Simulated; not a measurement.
# The 1T-PbCl2 bilayer (AA) between two gates

Aim: screening and gap of the neutral 1T-PbCl2 bilayer (AA) between oppositely charged gates.

Calculated with an electronic-structure code; plane-wave DFT, LDA, built-in PAW, in the first sound run; inputs show where later runs differ.

Most raw output is cut from this account.

## 1. The starting structure

The cell holds 6 atoms: 4 Cl and 2 Pb. Its edges and angles: a = 3.375 Å, b = 3.375 Å, c = 48.789 Å, α = 90.0°, β = 90.0°, γ = 120.0°. Regions: layer 1: 1T-PbCl2, 3 atoms (2 Cl and 1 Pb); layer 2: 1T-PbCl2, 3 atoms (2 Cl and 1 Pb). Vacuum lies along c.

## 2. Relaxing the slab

The starting cell is a guess, so the in-plane lattice and the atoms are relaxed first, with the slab cut off from its images along the normal.

Input file input.yaml:

```yaml
crystal:
  lattice:
    - [3.374642, 0.0, 0.0]
    - [-1.687321, 2.9225257007, 0.0]
    - [0.0, 0.0, 48.7886225744]
  atoms:
    - { symbol: Cl, position: [0.6666666667, 0.3333333333, 0.4089068096] }
    - { symbol: Pb, position: [0.0, 0.0, 0.4385685538] }
    - { symbol: Cl, position: [0.3333333333, 0.6666666667, 0.468230298] }
    - { symbol: Cl, position: [0.6666666667, 0.3333333333, 0.531769702] }
    - { symbol: Pb, position: [0.0, 0.0, 0.5614314462] }
    - { symbol: Cl, position: [0.3333333333, 0.6666666667, 0.5910931904] }
  periodic: [true, true, false]
kpoints:
  mp_grid: { grid: [12, 12, 1] }
hamiltonian:
  xc: lda
scf:
  occupations: { method: fermi_dirac, width: 0.05 }
  convergence: { dr2_threshold: 1.0e-09 }
relax:
  f_tol: 0.004
  max_steps: 90
  cell: {}
output:
  write_potential: true
  write_density: true
  volumetric_format: npy
```

On the command line:

```sh
> dft run input.yaml --threads 4 --pin off --max-ram 6144MiB --backend cpu --events-out ev --progress --plain --runs-dir out
```

Elapsed: 79 s, on 4 threads of Arm Neoverse V2, shared host; peak memory 1.3 GiB.

Relaxation path:

| step | energy less that of the first step (eV) | largest force component (eV/Å) | volume (Å³) |
| --- | --- | --- | --- |
| 1 | 0.0000 | 6.7308 | 481.18 |
| 2 | -5.3107 | 3.1688 | 504.20 |
| 3 | -7.6438 | 1.0732 | 553.31 |
| 4 | -8.4190 | 0.3250 | 605.36 |
| 5 | -8.7456 | 0.0279 | 659.34 |
| 6 | -8.8284 | 0.0833 | 707.52 |
| 7 | -8.8315 | 0.0401 | 706.63 |
| 8 | -8.8323 | 0.0021 | 707.40 |
| 9* | -8.9340 | 0.0011 | 707.40 |
| 10 | -8.9739 | 0.0026 | 736.04 |
| 11 | -8.9753 | 0.0628 | 755.23 |
| 12 | -8.9825 | 0.0104 | 757.92 |
| 13 | -8.9825 | 0.0020 | 758.18 |
| 14* | -8.9834 | 0.0020 | 758.18 |

Relaxation steps marked * repeat the geometry before them on a plane-wave basis chosen anew for their cell, so energy and pressure can jump there.

Forces are held to the 12 operations that the run works with; a distortion that breaks them can't arise in this run.

| cell as run | before | after | change |
| --- | --- | --- | --- |
| a (Å) | 3.375 | 4.236 | +25.5 % |
| b (Å) | 3.375 | 4.236 | +25.5 % |

The atoms that moved most (Å, along periodic axes as changes of fractional coordinates times the final cell, across vacuum about the mean position):

| atom | dx | dy | dz | length |
| --- | --- | --- | --- | --- |
| Cl3 | 0.000 | 0.000 | 0.276 | 0.276 |
| Cl4 | 0.000 | 0.000 | -0.276 | 0.276 |
| Pb5 | 0.000 | 0.000 | -0.237 | 0.237 |
| Pb2 | 0.000 | 0.000 | 0.237 | 0.237 |
| Cl1 | 0.000 | 0.000 | 0.200 | 0.200 |
| Cl6 | 0.000 | 0.000 | -0.200 | 0.200 |

The relaxed structure:

```xyz
6
Lattice="4.2361 0.0000 0.0000 -2.1180 3.6685 0.0000 0.0000 0.0000 48.7886" Properties=species:S:1:pos:R:3
Cl    2.1180    1.2228   20.1501
Pb    0.0000    0.0000   21.6337
Cl    0.0000    2.4457   23.1204
Cl    2.1180    1.2228   25.6682
Pb    0.0000    0.0000   27.1550
Cl    0.0000    2.4457   28.6385
```

This step gave:

```
gap on the k-mesh : 2.575 eV
```

The lattice constant a goes from 3.375 to 4.236 Å.

## 3. Gated layer, displacement field 0

The slab is cut off from its images along the normal. Two sheets of opposite charge stand for the gates, so the stack stays neutral in a displacement field; barriers ahead of the sheets keep electrons from leaking to them. The uncharged case sets the zero.

The cell differs from the one that the last finished run ended in (c 48.789 → 47.388 Å).

Input file input.yaml:

```yaml
crystal:
  lattice:
    - [4.2360550438, 0.0, 0.0]
    - [-2.1180275219, 3.6685312798, 0.0]
    - [0.0, 0.0, 47.388385309]
  atoms:
    - { symbol: Cl, position: [0.6666666667, 0.3333333333, 0.4104381247] }
    - { symbol: Pb, position: [0.0, 0.0, 0.4417442331] }
    - { symbol: Cl, position: [0.3333333333, 0.6666666667, 0.4731171752] }
    - { symbol: Cl, position: [0.6666666667, 0.3333333333, 0.5268828248] }
    - { symbol: Pb, position: [0.0, 0.0, 0.5582557669] }
    - { symbol: Cl, position: [0.3333333333, 0.6666666667, 0.5895618753] }
  periodic: [true, true, false]
  symmetry: { detect: true }
kpoints:
  mp_grid: { grid: [24, 24, 1] }
  band_path:
    path: [[0, 0, 0], [0.5, 0, 0], [0.33333333, 0.33333333, 0], [0, 0, 0]]
    npoints: 16
hamiltonian:
  xc: lda
scf:
  occupations: { method: fermi_dirac, width: 0.05 }
  convergence: { dr2_threshold: 1.0e-10 }
output:
  forces: true
  eigenvalues: true
  dos: { projected: true, e_range: [-3, 3], de: 0.01 }
  write_potential: true
  write_density: true
  volumetric_format: npy
  elf: true
external_charges:
  - { charge: 0, barrier: 10, axis: 3, height: 31.438, sigma: 0.25 }
  - { charge: 0, barrier: 10, axis: 3, height: 15.95, sigma: 0.25 }
```

Elapsed: 66 s, on 4 threads; peak memory 1.7 GiB; 4.3 min of CPU time.

This step gave:

```yaml
gap_on_the_k_mesh: 2.576 eV
gap_along_the_path: 2.576 eV
smallest_direct_gap_along_the_path: 2.989 eV
gap_the_smaller_of_path_and_mesh: 2.576 eV
potential_beyond_the_upper_barrier_and_gate_less_the_barrier_from_the_fermi_level: 5.847 eV
```

Running mean over a fixed 2.5 Å (it still follows the layers) of the planar mean; beyond a gate it holds the 10 eV model barrier. Table of electron's electrostatic potential energy less the Fermi level by z:

| z (Å) | electron's electrostatic potential energy less the Fermi level (eV) |
| --- | --- |
| 4 | 15.8 |
| 5 | 15.8 |
| 6 | 15.8 |
| 7 | 15.8 |
| 8 | 15.8 |
| 9 | 15.8 |
| 10 | 15.8 |
| 11 | 15.8 |
| 12 | 15.8 |
| 13 | 15.8 |
| 14 | 15.8 |
| 15 | 14.6 |
| 16 | 10.6 |
| 17 | 6.72 |
| 18 | 4.30 |
| 19 | 0.659 |
| 20 | -3.78 |
| 21 | -4.76 |
| 22 | -3.24 |
| 23 | 0.856 |
| 24 | 1.46 |
| 25 | -1.50 |
| 26 | -4.74 |
| 27 | -4.68 |
| 28 | -1.05 |
| 29 | 2.90 |
| 30 | 5.74 |
| 31 | 9.10 |
| 32 | 13.1 |
| 33 | 15.8 |
| 34 | 15.8 |
| 35 | 15.8 |
| 36 | 15.8 |
| 37 | 15.8 |
| 38 | 15.8 |
| 39 | 15.8 |
| 40 | 15.8 |
| 41 | 15.8 |
| 42 | 15.8 |
| 43 | 15.8 |

The density of states has structure finer than the step of the table below, so its rows give means over 0.2 eV, whole bins alone (the curve runs from -3 to 3 eV). Peaks (eV: height): -2.97: 36.6, -2.89: 21.4, -2.73: 14.9, -2.56: 22.4, -1.75: 16.1, -1.65: 23.0, -1.57: 17.0.

Table of density of states by energy, zero at the Fermi level of the run, which the smearing sets inside the gap; means over each step:

| energy (eV) | density of states (states/eV a cell) |
| --- | --- |
| -2.8 | 11.0 |
| -2.6 | 11.9 |
| -2.4 | 0.991 |
| -2.2 | 0.286 |
| -2.0 | 0.545 |
| -1.8 | 7.72 |
| -1.6 | 9.72 |
| -1.4 | 1.37 |
| -1.2 | 0 |
| -1.0 | 0 |
| -0.8 | 0 |
| -0.6 | 0 |
| -0.4 | 0 |
| -0.2 | 0 |
| 0.0 | 0 |
| 0.2 | 0 |
| 0.4 | 0 |
| 0.6 | 0 |
| 0.8 | 0 |
| 1.0 | 0 |
| 1.2 | 0.0605 |
| 1.4 | 0.377 |
| 1.6 | 0.678 |
| 1.8 | 0.846 |
| 2.0 | 1.34 |
| 2.2 | 3.02 |
| 2.4 | 4.92 |
| 2.6 | 2.96 |
| 2.8 | 3.18 |

Projected DOS per atom over height of the atomic layer and energy from the Fermi level. Layers: Cl Pb Cl Cl Pb Cl from below.

Ten even steps from '0' (0.00 states/eV) to '9' (3.93 states/eV), each cell a mean:
```
030030
030030
040040
010010
000000
000000
000000
000000
000000
000000
000000
000000
000000
000000
000000
000000
213312
424424
000000
000000
507705
907709
```
Columns: height of the atomic layer (Å) from 19.4 to 27.9 (not evenly spaced); rows upwards: energy from the Fermi level (eV) from -2.98 to 2.97.

Electronic bands along the path, in eV, zero at the Fermi level of the run, which the smearing sets inside the gap:

| point | band 25 | band 26 | band 27 | band 28 | band 29 | band 30 | band 31 | band 32 |
| --- | --- | --- | --- | --- | --- | --- | --- | --- |
| Γ | -2.86 | -2.65 | -2.36 | -1.75 | 1.24 | 1.43 | 3.19 | 3.19 |
| halfway | -2.73 | -2.52 | -1.89 | -1.60 | 2.05 | 2.29 | 3.13 | 3.39 |
| M | -2.78 | -2.72 | -1.82 | -1.76 | 2.29 | 2.34 | 3.97 | 4.07 |
| halfway | -2.71 | -2.58 | -1.67 | -1.56 | 2.75 | 2.84 | 3.83 | 3.93 |
| K | -2.57 | -2.57 | -1.65 | -1.33 | 3.43 | 3.43 | 3.71 | 3.71 |
| halfway | -2.73 | -2.49 | -1.70 | -1.62 | 2.49 | 2.73 | 2.81 | 3.18 |
| Γ | -2.86 | -2.65 | -2.36 | -1.75 | 1.24 | 1.43 | 3.19 | 3.19 |

Electrostatic potential energy in the ca plane at fractional y = 0.000, with atoms of Pb within 0.2 Å of it. With pseudopotentials it is smooth inside the atoms' cores, unlike the true potential.

Ten even steps from '0' (-46 eV) to '9' (10 eV), each cell a mean:
```
99999999999888888887762011036778887763011026
99999999999888888887774100257778887775100157
99999999999888888887776544677788887777644567
99999999999888888887777777777778887777777777
99999999999888888887777777777778887777777777
99999999999888888887777777777778887777777777
99999999999888888887777777777778887777777777
99999999999888888887777666677788888777666677
99999999999888888887776312467778887776411367
99999999999888888887763000047778887764000036
99999999999888888887761021036778887762022026
```
Columns run along c (16.0 Å, from fractional 0.26 to 0.59 of the cell; values clipped at the 3rd and 97th percentile), rows up along a (4.2 Å). Atoms in or near the plane, at fractional coordinates: Pb at (0.44, 0.00), Pb at (0.56, 0.00).

ELF in the ca plane at fractional y = 0.000, with atoms of Pb within 0.2 Å of it. It is the smooth field of the valence electrons, not physical close to the nuclei.

Values, 6 rows by 16 columns, each cell a mean:
```
0.00 0.00 0.00 0.00 0.00 0.00 0.01 0.15 0.31 0.29 0.18 0.01 0.03 0.32 0.20 0.34
0.00 0.00 0.00 0.00 0.00 0.02 0.16 0.24 0.25 0.26 0.22 0.07 0.16 0.21 0.30 0.21
0.00 0.00 0.00 0.00 0.00 0.06 0.42 0.64 0.21 0.18 0.61 0.18 0.42 0.48 0.08 0.43
0.00 0.00 0.00 0.00 0.00 0.05 0.37 0.56 0.19 0.16 0.53 0.16 0.38 0.40 0.11 0.35
0.00 0.00 0.00 0.00 0.00 0.01 0.09 0.16 0.31 0.33 0.16 0.05 0.10 0.21 0.36 0.23
0.00 0.00 0.00 0.00 0.00 0.00 0.01 0.18 0.26 0.23 0.20 0.01 0.03 0.34 0.10 0.35
```
Columns run along c (16.0 Å, from fractional 0.26 to 0.59 of the cell), rows up along a (4.2 Å). Atoms in or near the plane, at fractional coordinates: Pb at (0.44, 0.00), Pb at (0.56, 0.00).

Valence density in the ca plane at fractional y = 0.000, with atoms of Pb within 0.2 Å of it. It is the smooth field of the valence electrons, not physical close to the nuclei.

Ten steps, logarithmic in the rise over the least value, from '0' (0.00 × 1e0 e/Å³) to '9' (8.52 × 1e0 e/Å³), each cell a mean:
```
00000000000000000000125899742000000125799752
00000000000000000000124677531000000113577632
00000000000000000000112344321100000112344321
00000000000000000001121122112110001121122112
00000000000000000012222111122211011222111122
00000000000000000012222111122221112222111122
00000000000000000011221111122211011222111122
00000000000000000001112222221110001112222221
00000000000000000000113455421100000112455431
00000000000000000000125788642000000124688742
00000000000000000000136899852000000125899852
```
Columns run along c (16.0 Å, from fractional 0.26 to 0.59 of the cell), rows up along a (4.2 Å). Atoms in or near the plane, at fractional coordinates: Pb at (0.44, 0.00), Pb at (0.56, 0.00).

The gap, the smaller of path and mesh, is 2.576 eV.

## 4. Gated layer, displacement field 0.905 V/nm

input.yaml: that of step 3 with these lines changed.

```diff
@@ -27,3 +27,2 @@
   eigenvalues: true
-  dos: { projected: true, e_range: [-3, 3], de: 0.01 }
   write_potential: true
@@ -31,5 +30,6 @@
   volumetric_format: npy
-  elf: true
 external_charges:
   - { charge: 0, barrier: 10, axis: 3, height: 31.438, sigma: 0.25 }
+  - { charge: -0.00777, axis: 3, height: 32.938, sigma: 0.5 }
   - { charge: 0, barrier: 10, axis: 3, height: 15.95, sigma: 0.25 }
+  - { charge: 0.00777, axis: 3, height: 14.45, sigma: 0.5 }
```

The job ended after 67 s (4 threads; peak memory 1.6 GiB; 4.4 min of CPU time).

This step gave:

```
gap on the k-mesh                                                                   : 2.538 eV
gap along the path                                                                  : 2.538 eV
smallest direct gap along the path                                                  : 2.961 eV
gap, the smaller of path and mesh                                                   : 2.538 eV
potential beyond the upper barrier and gate, less the barrier, from the Fermi level : 6.323 eV
```

Electronic bands along the path, in eV, zero at the Fermi level of the run, which the smearing sets inside the gap:

| point | band 25 | band 26 | band 27 | band 28 | band 29 | band 30 | band 31 | band 32 |
| --- | --- | --- | --- | --- | --- | --- | --- | --- |
| Γ | -2.83 | -2.66 | -2.34 | -1.74 | 1.22 | 1.45 | 3.17 | 3.17 |
| halfway | -2.71 | -2.51 | -1.90 | -1.58 | 2.04 | 2.31 | 3.12 | 3.41 |
| M | -2.74 | -2.70 | -1.85 | -1.72 | 2.24 | 2.39 | 3.95 | 4.05 |
| halfway | -2.70 | -2.56 | -1.70 | -1.52 | 2.72 | 2.88 | 3.80 | 3.95 |
| K | -2.57 | -2.55 | -1.66 | -1.32 | 3.41 | 3.43 | 3.71 | 3.72 |
| halfway | -2.72 | -2.47 | -1.74 | -1.58 | 2.48 | 2.73 | 2.81 | 3.19 |
| Γ | -2.83 | -2.66 | -2.34 | -1.74 | 1.22 | 1.45 | 3.17 | 3.17 |

The gap, the smaller of path and mesh, is 2.538 eV.

## 5. Gated layer, displacement field 1.81 V/nm

input.yaml: that of step 4 with these lines changed.

```diff
@@ -32,4 +32,4 @@
   - { charge: 0, barrier: 10, axis: 3, height: 31.438, sigma: 0.25 }
-  - { charge: -0.00777, axis: 3, height: 32.938, sigma: 0.5 }
+  - { charge: -0.01554, axis: 3, height: 32.938, sigma: 0.5 }
   - { charge: 0, barrier: 10, axis: 3, height: 15.95, sigma: 0.25 }
-  - { charge: 0.00777, axis: 3, height: 14.45, sigma: 0.5 }
+  - { charge: 0.01554, axis: 3, height: 14.45, sigma: 0.5 }
```

Wall time 67 s (4 threads); peak memory 1.6 GiB; 4.4 min of CPU time.

The gap, the smaller of path and mesh, is 2.449 eV.

## 6. Gated layer, displacement field 2.71 V/nm

input.yaml: that of step 5 with these lines changed.

```diff
@@ -32,4 +32,4 @@
   - { charge: 0, barrier: 10, axis: 3, height: 31.438, sigma: 0.25 }
-  - { charge: -0.01554, axis: 3, height: 32.938, sigma: 0.5 }
+  - { charge: -0.02331, axis: 3, height: 32.938, sigma: 0.5 }
   - { charge: 0, barrier: 10, axis: 3, height: 15.95, sigma: 0.25 }
-  - { charge: 0.01554, axis: 3, height: 14.45, sigma: 0.5 }
+  - { charge: 0.02331, axis: 3, height: 14.45, sigma: 0.5 }
```

Elapsed: 68 s, on 4 threads; peak memory 1.6 GiB; 4.5 min of CPU time.

The electronic bands at the labelled points (eV, zero at the Fermi level of the run, which the smearing sets inside the gap):

| point | band 25 | band 26 | band 27 | band 28 | band 29 | band 30 | band 31 | band 32 |
| --- | --- | --- | --- | --- | --- | --- | --- | --- |
| Γ | -2.69 | -2.69 | -2.26 | -1.69 | 1.12 | 1.57 | 3.06 | 3.06 |
| halfway | -2.59 | -2.45 | -1.98 | -1.48 | 1.94 | 2.42 | 3.03 | 3.51 |
| M | -2.63 | -2.59 | -1.94 | -1.59 | 2.12 | 2.53 | 3.85 | 3.94 |
| halfway | -2.63 | -2.47 | -1.80 | -1.40 | 2.60 | 3.01 | 3.68 | 3.84 |
| K | -2.51 | -2.46 | -1.74 | -1.22 | 3.32 | 3.35 | 3.61 | 3.82 |
| halfway | -2.65 | -2.41 | -1.85 | -1.44 | 2.38 | 2.69 | 2.89 | 3.27 |
| Γ | -2.69 | -2.69 | -2.26 | -1.69 | 1.12 | 1.57 | 3.06 | 3.06 |

The gap, the smaller of path and mesh, is 2.337 eV.

## 7. Gated layer, displacement field 3.62 V/nm

input.yaml: that of step 6 with these lines changed.

```diff
@@ -27,2 +27,3 @@
   eigenvalues: true
+  dos: { projected: true, e_range: [-3, 3], de: 0.01 }
   write_potential: true
@@ -30,6 +31,7 @@
   volumetric_format: npy
+  elf: true
 external_charges:
   - { charge: 0, barrier: 10, axis: 3, height: 31.438, sigma: 0.25 }
-  - { charge: -0.02331, axis: 3, height: 32.938, sigma: 0.5 }
+  - { charge: -0.03108, axis: 3, height: 32.938, sigma: 0.5 }
   - { charge: 0, barrier: 10, axis: 3, height: 15.95, sigma: 0.25 }
-  - { charge: 0.02331, axis: 3, height: 14.45, sigma: 0.5 }
+  - { charge: 0.03108, axis: 3, height: 14.45, sigma: 0.5 }
```

The job ended after 75 s (4 threads; peak memory 1.7 GiB).

The gap, the smaller of path and mesh, is 2.214 eV.

## 8. Gated layer, displacement field -1.81 V/nm

input.yaml: that of step 7 with these lines changed.

```diff
@@ -34,4 +34,4 @@
   - { charge: 0, barrier: 10, axis: 3, height: 31.438, sigma: 0.25 }
-  - { charge: -0.03108, axis: 3, height: 32.938, sigma: 0.5 }
+  - { charge: 0.01554, axis: 3, height: 32.938, sigma: 0.5 }
   - { charge: 0, barrier: 10, axis: 3, height: 15.95, sigma: 0.25 }
-  - { charge: 0.03108, axis: 3, height: 14.45, sigma: 0.5 }
+  - { charge: -0.01554, axis: 3, height: 14.45, sigma: 0.5 }
```

Wall time 67 s (4 threads); peak memory 1.7 GiB; 4.4 min of CPU time.

The gap, the smaller of path and mesh, is 2.449 eV.

## 9. The series together

This step: plane-wave DFT, LDA, built-in PAW; response to a displacement field between two gates.

The potential behind each gate is read from every run and counted from the uncharged case.

Numbers from this step:

- electrostatic distance between the gates: 10.46 Å
- geometric distance between the gates: 18.49 Å

Electron's potential behind the upper gate less behind the lower, less the value without field. The step of the electron's potential energy between the gates by displacement field D/eps0:

| displacement field D/eps0 (V/nm) | step of the electron's potential energy between the gates (eV) |
| --- | --- |
| -1.81 | -1.89 |
| 0.00 | 0 |
| 0.90 | 0.947 |
| 1.81 | 1.89 |
| 2.71 | 2.84 |
| 3.62 | 3.78 |

The smaller of the gaps on the path and on the k-mesh, counted as 0 under 0.03 eV. Gap against displacement field D/eps0:

| displacement field D/eps0 (V/nm) | gap (eV) |
| --- | --- |
| -1.81 | 2.45 |
| 0.00 | 2.58 |
| 0.90 | 2.54 |
| 1.81 | 2.45 |
| 2.71 | 2.34 |
| 3.62 | 2.21 |

By hand: 3.62 V/nm over the 18.49 Å between the sheets would give 6.69 V in vacuum; the run has 3.78 V, as over 10.46 Å.

(Part 1 of 2 ends here.)

[Logs are printed without paths, hosts, clocks, repeated set-up lines and the standing remarks that a program may print on its own settings, such as how far it seeks lower states.]

[Hosts, paths, dates, database ids (printed as entryN), source tags and the programs' standing remarks are cut or masked in the printed files.]

[Maps of the electrostatic potential energy from the program leave out the sawtooth potential of an applied field or a dipole correction, so their vacuum need not be flat; planar profiles and work functions include it.]
